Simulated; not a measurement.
## CsSnI3: valence-band photoemission

Wanted: projected DOS of CsSnI3, weighted into photoemission and X-ray emission spectra, at several levels of theory.

Main program and level: unnamed code; DFT, PBE, plane-wave PAW, default files, scalar-relativistic, in the first sound run; inputs show where later runs differ.

The database entry behind the starting cell lists a temperature of 500 K, so it need not match the best structure at ambient conditions.

## Step 1: Starting point

Symmetry: Pm-3m, No. 221, cubic system. The conventional cell has a = 6.206 Å, b = 6.206 Å, c = 6.206 Å, α = 90.00°, β = 90.00°, γ = 90.00°. Cs has 12 I at 4.39 Å nearest. Nearest to I lie 2 Sn at 3.10 Å and 4 Cs at 4.39 Å. Nearest to Sn lie 6 I at 3.10 Å. Farther neighbours and most contacts between anions are not listed.

## Step 2: Self-consistent run, DOS and bands

The base run gives the projected DOS, from which the spectra are built. The DOS is taken on a denser mesh than the density.

Contents of input.yaml:

```yaml
crystal:
  lattice:
    - [6.2057, 0.0, 0.0]
    - [0.0, 6.2057, 0.0]
    - [0.0, 0.0, 6.2057]
  atoms:
    - { symbol: Cs, position: [0.0, 0.0, 0.0] }
    - { symbol: I, position: [0.5, 0.5, 0.0] }
    - { symbol: I, position: [0.5, 0.0, 0.5] }
    - { symbol: I, position: [0.0, 0.5, 0.5] }
    - { symbol: Sn, position: [0.5, 0.5, 0.5] }
kpoints:
  mp_grid: { grid: [4, 4, 4] }
  band_path:
    path:
      - [[0.0, 0.0, 0.0], [0.0, 0.5, 0.0], [0.5, 0.5, 0.0], [0.0, 0.0, 0.0], [0.5, 0.5, 0.5], [0.0, 0.5, 0.0]]
      - [[0.5, 0.5, 0.5], [0.5, 0.5, 0.0]]
    npoints: 15
scf:
  occupations: { method: fermi_dirac, width: 0.02 }
  n_extra_bands: 14
hamiltonian:
  xc: pbe
  pseudopotentials: { kind: paw }
output:
  forces: true
  stress: true
  dos:
    projected: true
    de: 0.05
    e_range: [-36, 12]
    nscf_kmesh: { grid: [8, 8, 8] }
  fatbands: true
```

The run is started by

```bash
> dft run input.yaml --threads 2 --pin off --max-ram 4096MiB --backend cpu --events-out ev --progress --plain --runs-dir out
```

Numbers of over 12 decimals in the logs are rounded to 6 here.

The log of the run:

```text
scf.n_extra_bands = 14 over 37 filled bands (N_el = 74.0): the run solves 51 bands
Engine: dft, aarch64-unknown-linux-gnu
Pseudopotentials: kind: paw
Pseudopotential: Cs, paw, valence charge 9, recommended cutoff 420 eV (normal), Cs.paw
Pseudopotential: I, paw, valence charge 17, recommended cutoff 420 eV (normal), I.paw
Pseudopotential: Sn, paw, valence charge 14, recommended cutoff 420 eV (normal), Sn.paw
Functional definition: PBE
  parameter kappa = 0.804
  parameter beta = 0.066725
  exchange = pbe_x(kappa = kappa, mu = beta*pi^2/3)
  correlation = pbe_c(beta = beta)
Crystal: 5 atoms, lattice volume = 238.986 Å³
Basis set: ecut = 420 eV, 4697 PW (Γ), exchange–correlation on 90×90×90 points (8 copies of the dense FFT grid, shifted against one another)
Bands: 51, of which v1, the nominal top of the filled ones, is band 37 counted from 1 (36 counted from 0)
Symmetry: 48 space group operations
Space group: Pm-3m (ITA 221), of the structure as read, at distance tolerance 6.2e-5 Å
k-points: 10 of 64
Non-local potential: Cs, projectors of the file, l = 0: 3, l = 1: 2, l = 2: 2, l = 3: 2
Non-local potential: I, projectors of the file, l = 0: 2, l = 1: 2, l = 2: 2, l = 3: 2
Non-local potential: Sn, projectors of the file, l = 0: 2, l = 1: 2, l = 2: 2, l = 3: 2
PAW form: soft (Blöchl's): semilocal exchange-correlation on the pseudo side does not see the compensation charge
PAW one-centre angular grid: Cs, 194 points (default); XC on 64 Gauss nodes
PAW one-centre angular grid: I, 590 points (default); XC on 64 Gauss nodes
PAW one-centre angular grid: Sn, 590 points (default); XC on 64 Gauss nodes
Initial density: superposition of atomic densities (neutral atoms: chi_scale 0, normalization atom), corrected by the library's trained network
Initial wavefunctions: pseudopotential atomic-orbital guess
Functional: x = pbe(κ = 0.804, μ = 0.219515), c = pbe(β = 0.066725)
SCF iter   1: F=—  HF=-34238.399951 eV  |F-HF|=—  |Δ(HF+E_count)|=         —  Δρ=8.99e-4  dr2=1.89e-3  ethr=1.77e-3  ⟨swp⟩=9.1  Hψ=2618  notcnv=0  defer=16
preconditioner: auto → Resta (q_TF=auto, 2.244 Å⁻¹)  ε∞=2.6  [insulator: Δε(μ)=0.313 eV  Ē_g=10.697 eV  σ=0.020 eV  W_gap=1.00  n_scr=32 (ndim 8)  ℏωp=13.6 eV  f_vac=0.147  D(μ)=0.00/eV (n_scr^D=0)  ε∞_Penn≈2.6]
SCF iter   2: F=—  HF=-34238.399332 eV  |F-HF|=—  |Δ(HF+E_count)|=   6.19e-4  Δρ=5.97e-4  dr2=7.76e-4  ethr=2.56e-6  ⟨swp⟩=3.0  Hψ=1189  notcnv=0  defer=66
SCF iter   3: F=—  HF=-34238.399467 eV  |F-HF|=—  |Δ(HF+E_count)|=   1.35e-4  Δρ=2.60e-4  dr2=1.82e-4  ethr=1.05e-6  ⟨swp⟩=3.0  Hψ=841  notcnv=0  defer=66
SCF iter   4: F=—  HF=-34238.399587 eV  |F-HF|=—  |Δ(HF+E_count)|=   1.20e-4  Δρ=1.05e-4  dr2=3.13e-5  ethr=2.46e-7  ⟨swp⟩=2.0  Hψ=574  notcnv=0  defer=66
SCF iter   5: F=—  HF=-34238.399586 eV  |F-HF|=—  |Δ(HF+E_count)|=   1.72e-6  Δρ=3.14e-5  dr2=2.30e-6  ethr=4.23e-8  ⟨swp⟩=2.0  Hψ=577  notcnv=0  defer=66
SCF iter   6: F=—  HF=-34238.399586 eV  |F-HF|=—  |Δ(HF+E_count)|=   7.18e-7  Δρ=1.44e-5  dr2=4.33e-7  ethr=3.10e-9  ⟨swp⟩=2.0  Hψ=654  notcnv=0  defer=66
SCF iter   7: F=-34238.399586 eV  HF=-34238.399586 eV  |F-HF|=4.05e-9  |Δ(HF+E_count)|=   2.95e-7  Δρ=1.60e-6  dr2=3.98e-9  ethr=1.35e-10  ⟨swp⟩=14.5  Hψ=3045  notcnv=0
SCF 1 converged in 7 iterations: F = -34238.399586 eV  dr2 = 3.98e-9
  greatest PAW one-centre occupation: 0.999 electrons in one spin orbital (limit 2), on the I atom at site 1 (counted from 0), in its partial waves of l = 2
NSCF: frozen V_eff on 92 k-points
NSCF: frozen V_eff on 35 k-points
SCF converged after 7 iterations
Free energy (F): -34238.399586 eV
Harris-Foulkes:  -34238.399586 eV  (|F-HF|=4.05e-9)
Internal energy: -34238.399577 eV  (E = F + TS)
E sigma→0 (E₀):  -34238.399582 eV
Entropy (-TS):   -0.000009 eV (-0.002 meV/atom)
Fermi energy:    5.456639 eV
--- Per-component energies (eV) ---
  E_band       = -1423.390962
  E_kinetic    = 892.946908
  E_local      = -8816.915897  (includes V_loc(G=0)·N_el)
  E_nonlocal   = -274.908560
  E_hartree    = 4501.668358
  E_xc         = -941.798825
  E_vxc        = -608.557216  (∫ρ·V_xc dr)
  E_paw        = -23647.828935  (= ΣΔE_a)
  E_vpaw       = -1619.290998  (= ΣTr[D̂ρ^β])
  E_aug_tail   = -0.000046  (compensation charges beyond the density's cutoff)
  E_ewald      = -5951.562581
  E_smearing   = -0.000009  (= −TS)
  E_closure    = 0.000000  (closes the sum)
  Σ components = -34238.399586   (vs F -34238.399586, Δ=0.00e0)
--- Forces (eV/Å), atoms counted from 1 ---
  atom   1  Cs    -0.00000000    -0.00000000     0.00000000
  atom   2  I      0.00000000    -0.00000000     0.00000000
  atom   3  I      0.00000000    -0.00000000    -0.00000000
  atom   4  I      0.00000000    -0.00000000     0.00000000
  atom   5  Sn    -0.00000000     0.00000000     0.00000000
  max |Σ_I F_I| component: 2.74e-28 eV/Å
--- Stress (GPa, compression-positive) ---
        0.810348       0.000000       0.000000
        0.000000       0.810348       0.000000
        0.000000       0.000000       0.810348
  P = ⅓ Tr σ = 0.8103 GPa (8.103 kbar)
--- Band table (eV; the first three rows and the last of 10) ---
  k-point 0: bands = [... 33 lower, 2.9638, 3.1236, 3.1236, 3.1236, 7.4869, 8.4126, 8.4126, 8.7453, ... 10 higher]
  k-point 1: bands = [... 33 lower, 2.8801, 3.0482, 3.0482, 3.1261, 8.0707, 8.1853, 8.7624, 8.9024, ... 10 higher]
  k-point 2: bands = [... 33 lower, 2.8018, 3.0009, 3.0009, 3.7310, 6.3904, 9.0310, 9.2238, 9.5002, ... 10 higher]
  k-point 9: bands = [... 33 lower, 3.5640, 3.5640, 3.5640, 5.3143, 5.6210, 5.6210, 5.6210, 8.2987, ... 10 higher]
```

Wall time 43 s (2 threads of Arm Neoverse V1, shared host); peak memory 0.83 GiB; 86 s of CPU time.

Reading the cycles: dr2 is the Hartree energy of the density residual (eV), the measure of convergence; HF is the Harris–Foulkes estimate of the energy, which meets the free energy F at convergence.

Numbers from this step:

| Property | Result |
| --- | --- |
| free energy | -34238.3996 eV |
| Fermi energy | 5.457 eV |
| gap by band count | 0.3067 eV |
| symmetry operations | 48 |
| pressure | 0.8103 GPa |
| zero of energy | Fermi level |
| share of occupied states in no projected shell | 0.0034 of the occupied states in the window |
| DOS at the Fermi level | 0 states/eV/cell |
| gap on the path | 0.307 eV |

The electronic bands at the labelled points (eV, zero at the Fermi level; v1 is the highest filled band, c1 the lowest empty one):

```
          point     v4     v3     v2     v1    c1    c2    c3    c4
              Γ  -2.49  -2.33  -2.33  -2.33  2.03  2.96  2.96  3.29
0.47 of the way  -2.57  -2.40  -2.40  -2.34  2.56  2.89  3.27  3.39
              X  -2.65  -2.46  -2.46  -1.73  0.94  3.58  3.77  4.04
0.47 of the way  -2.61  -2.51  -2.22  -1.58  0.81  2.64  3.83  3.88
              M  -2.80  -2.69  -1.91  -0.93  0.61  0.61  3.82  4.05
0.47 of the way  -2.57  -2.49  -2.20  -2.18  2.30  2.50  3.16  3.65
              Γ  -2.49  -2.33  -2.33  -2.33  2.03  2.96  2.96  3.29
0.53 of the way  -2.26  -2.20  -2.20  -2.18  2.13  2.13  2.43  3.27
              R  -1.89  -1.89  -1.89  -0.14  0.17  0.17  0.17  2.84
0.53 of the way  -2.37  -2.26  -2.14  -1.50  0.66  2.39  2.58  3.51
              X  -2.65  -2.46  -2.46  -1.73  0.94  3.58  3.77  4.04
      jump to R  -1.89  -1.89  -1.89  -0.14  0.17  0.17  0.17  2.84
0.47 of the way  -2.20  -2.20  -1.90  -0.80  0.39  0.39  2.05  3.25
              M  -2.80  -2.69  -1.91  -0.93  0.61  0.61  3.82  4.05
```

Of the projections kept (Cs s, Cs p, I s, I p, Sn s, Sn p, not projected), the largest for each band there; the rest of the weight can lie on other orbitals:

```
point        v4        v3        v2        v1         c1                  c2                  c3                  c4
    Γ  I p 1.00  I p 0.98  I p 0.98  I p 0.98  Cs s 0.85  not projected 1.00  not projected 1.00  not projected 1.00
    X  I p 0.99  I p 0.99  I p 0.99  I p 0.78  Sn p 0.80           Cs s 0.66  not projected 1.00  not projected 1.00
    M  I p 0.98  I p 0.99  I p 1.00  I p 0.68  Sn p 0.76           Sn p 0.76           Sn p 0.60  not projected 0.63
    Γ  I p 1.00  I p 0.98  I p 0.98  I p 0.98  Cs s 0.85  not projected 1.00  not projected 1.00  not projected 1.00
    R  I p 1.00  I p 1.00  I p 1.00  I p 0.63  Sn p 0.87           Sn p 0.87           Sn p 0.87           Cs s 0.86
    X  I p 0.99  I p 0.99  I p 0.99  I p 0.78  Sn p 0.80           Cs s 0.66  not projected 1.00  not projected 1.00
```

The DOS has structure finer than the step of the table below, so its rows give means over 1 eV, whole bins alone (the curve runs from -23.9 to 5.67 eV). Peaks (eV: height): total -22.3: 100, -12.9: 16.6, -9.2: 60, -2.4: 14.4; I 5p -4.6: 3.29, -3.4: 7.78, -2.7: 8.39, -2.4: 14.0; Cs 5p -9.2: 59.6; I 5s -13.2: 5.60, -12.9: 15.2; Sn 5p -12.9: 1.25, -4.6: 1.63, 1.0: 1.57, 3.6: 1.64.

* holds the states left over by the projection beside any projected weight of its own. Table of DOS by E, zero at the Fermi level; means over each step; 7 of 10 lines; values in states/eV/cell:

```
E (eV)    total     I 5p    Cs 5p     I 5s    Sn 5p    Sn 5s   Cs 6p*
   -23    0.250   3.4e-4        0        0   1.1e-4        0        0
   -22     11.7  0.00998        0  0.00393   9.0e-4   2.2e-5        0
   -21        0        0        0        0        0        0        0
   -20        0        0        0        0        0        0        0
   -19        0        0        0        0        0        0        0
   -18        0        0        0        0        0        0        0
   -17        0        0        0        0        0        0        0
   -16        0        0        0        0        0        0        0
   -15        0        0        0        0        0        0        0
   -14  0.00741   1.5e-5        0  0.00595   3.1e-5   6.4e-4        0
   -13     5.99   0.0177  0.00539     5.52    0.258    0.120        0
   -12        0        0        0        0        0        0        0
   -11        0        0        0        0        0        0        0
   -10        0        0        0        0        0        0        0
    -9     6.04   0.0437     5.96  0.00776  0.00293   0.0270   5.2e-4
    -8     1.35    0.386   2.5e-4   0.0689   0.0214    0.871  0.00479
    -7    0.604    0.122        0   0.0454   0.0134    0.421  0.00267
    -6  0.00139   6.3e-5        0   1.3e-4   1.4e-5  0.00118        0
    -5     1.38    0.907        0  0.00519    0.450  0.00509  0.00774
    -4     2.99     2.16        0   0.0446    0.616   0.0694   0.0239
    -3     6.93     6.48        0   0.0338    0.207   0.0356   0.0813
    -2     6.18     5.70        0   0.0142    0.154    0.224   0.0531
    -1    0.526    0.309        0  0.00760   0.0682    0.129   0.0105
     0    0.121  0.00825        0  0.00889   0.0967  0.00108  0.00627
     1     1.71    0.243        0   0.0913     1.24   0.0184    0.101
     2     1.40    0.313        0   0.0522    0.813   0.0274   0.0958
     3     3.15    0.439        0   0.0559    0.755   0.0195     1.10
     4     8.12    0.572        0   0.0178    0.916   0.0138     6.12
     5     5.73    0.114        0  0.00444    0.124  0.00291     5.33
```

Simulated valence spectra by photon energy, shown to 13 eV, since a deeper line would dwarf them at some energies; the 100 % can be that line's tail at the edge; this run's widths, added to any smearing of the DOS itself: Gaussian 0.1 eV, Lorentzian 0.05 eV plus 0.05 an eV of depth. Table of intensity by binding energy, zero at the Fermi level; values in % of the maximum within 13 eV:

```
binding energy (eV)  21.2 eV  150 eV  1486.7 eV  5414.7 eV
                 -1    0.327   0.555      0.597      0.504
                  0    0.644   0.926      0.960      0.854
                  1     4.28    6.03       5.48       5.53
                  2     48.7    48.9       48.3       46.9
                  3     55.4    53.7       53.9       51.8
                  4     19.7    21.4       21.1       20.3
                  5     6.06    7.07       7.06       6.68
                  6    0.808    2.51       2.36       2.29
                  7        -    8.54       6.52       7.38
                  8        -    18.4       14.3       16.2
                  9        -    55.7       55.4       55.5
                 10        -    12.8       12.5       12.5
                 11        -    5.77       4.92       5.18
                 12        -    13.9       9.66       11.9
```

Maxima picked by a test of local sharpness, so broad peaks and shoulders can be missing; peaks within 0.45 eV of a curve's cut are left out. Valence peaks, by row:

```
photon energy (eV)  binding energy (eV)  height (% of the maximum within 13 eV)  main shell  its share (%)
              21.2                 4.55                                   23.76        I 5p          86.86
              21.2                  3.4                                    46.9        I 5p          97.45
              21.2                  2.4                                     100        I 5p          99.36
               150                22.35                                     126       Sn 4d          79.88
               150                 12.9                                   81.86        I 5s          96.22
               150                 9.25                                     100       Cs 5p          97.38
               150                 7.85                                   19.01       Sn 5s          54.03
               150                 4.55                                   25.12        I 5p          77.05
               150                  3.4                                   47.34        I 5p          90.45
               150                  2.4                                   96.09        I 5p          96.83
              1487                 22.3                                   248.2       Sn 4d          93.69
              1487                 12.9                                   52.45        I 5s          93.75
              1487                 9.25                                     100       Cs 5p          97.78
              1487                  7.9                                   14.54       Sn 5s          41.57
              1487                 4.55                                   25.06        I 5p          77.92
              1487                  3.4                                   46.91        I 5p          92.07
              1487                  2.4                                    96.3        I 5p          97.45
              5415                22.35                                   87.68       Sn 4d          74.73
              5415                 12.9                                   69.45        I 5s          96.18
              5415                 9.25                                     100       Cs 5p          97.77
              5415                 7.85                                   16.56       Sn 5s          49.88
              5415                 4.55                                   23.89        I 5p          78.55
              5415                  3.4                                   45.35        I 5p          91.51
              5415                  2.4                                   92.76        I 5p          97.23
```

Window up to 5.7 eV. Shell moments, by row:

```
element  shell  occupied states an atom  centre of occupied part (eV)  rms width of occupied part (eV)  centre up to the window's top (eV)  rms width up to the window's top (eV)
     Cs     5s                    1.996                        -22.45                          8.53e-4                              -22.45                                8.53e-4
     Cs     6s                   0.2661                         -5.89                            4.492                               2.116                                  3.791
     Cs     5p                    5.964                        -9.253                           0.1153                              -9.253                                 0.1153
     Cs    6p*                   0.1847                        -3.028                            1.289                               4.308                                  1.151
      I     5s                    1.918                        -12.66                            1.527                               -12.1                                  3.203
      I     5p                    5.378                        -3.068                            1.335                               -2.49                                  2.218
     Sn     5s                    1.904                        -6.686                            2.975                              -6.305                                  3.447
     Sn     5p                    1.793                        -5.187                            3.385                             0.02542                                  4.125
     Sn     4d                    9.998                        -22.28                           0.5496                              -22.28                                 0.6239
```

The spectra weight each projected shell by its atomic cross section (Dirac–Hartree–Slater) and angular factor, for unpolarised light with the analyser at 60° from the beam. Broadening, on top of any smearing of the DOS itself: a Gaussian of 0.1 eV and a Lorentzian of 0.05 eV plus 0.05 times the binding energy (full widths), Fermi edge at 77 K. Curves are cut 10 eV under the photon energy, above any shell that the free atom's threshold puts out of reach, or at the lower edge of the window: 6.7 eV at 21.2 eV, 23.9 eV at 150 eV, 23.9 eV at 1486.7 eV and 23.9 eV at 5414.7 eV. A star in tables and legends marks shells that hold the states left over by the projection (0.3 % of the filled ones), a stand-in for orbitals that the files don't project on. Dipole terms alone, which is rough above 3 keV; no background, satellites or final-state effects.

Share of each shell in the spectrum's area (%), by photon energy:

```
shell  21.2 eV  150 eV  1486.7 eV  5414.7 eV
Cs 5s      0.0     7.9        3.9        8.2
Cs 5p      0.0    13.5       10.5       16.2
 I 5s      0.0    18.0        8.7       18.2
 I 5p     96.8    24.3       19.0       28.1
Sn 5s      0.0     4.0        1.8        3.8
Sn 5p      3.1     1.3        1.0        1.4
Sn 4d      0.0    30.9       55.0       24.0
```

At this level the gap is 0.31 eV on the path.

(Continued in part 2 of 3.)

[Logs are printed without paths, hosts, clocks, repeated set-up lines and the standing remarks that a program may print on its own settings, such as how far it seeks lower states.]

[Hosts, paths, dates, database ids (printed as entryN), source tags and the programs' standing remarks are cut or masked in the printed files.]

[Maps of the electrostatic potential energy from the program leave out the sawtooth potential of an applied field or a dipole correction, so their vacuum need not be flat; work functions include it.]

[Peak lists hold at most the 14 tallest peaks of each spectrum; further lines can be left out.]
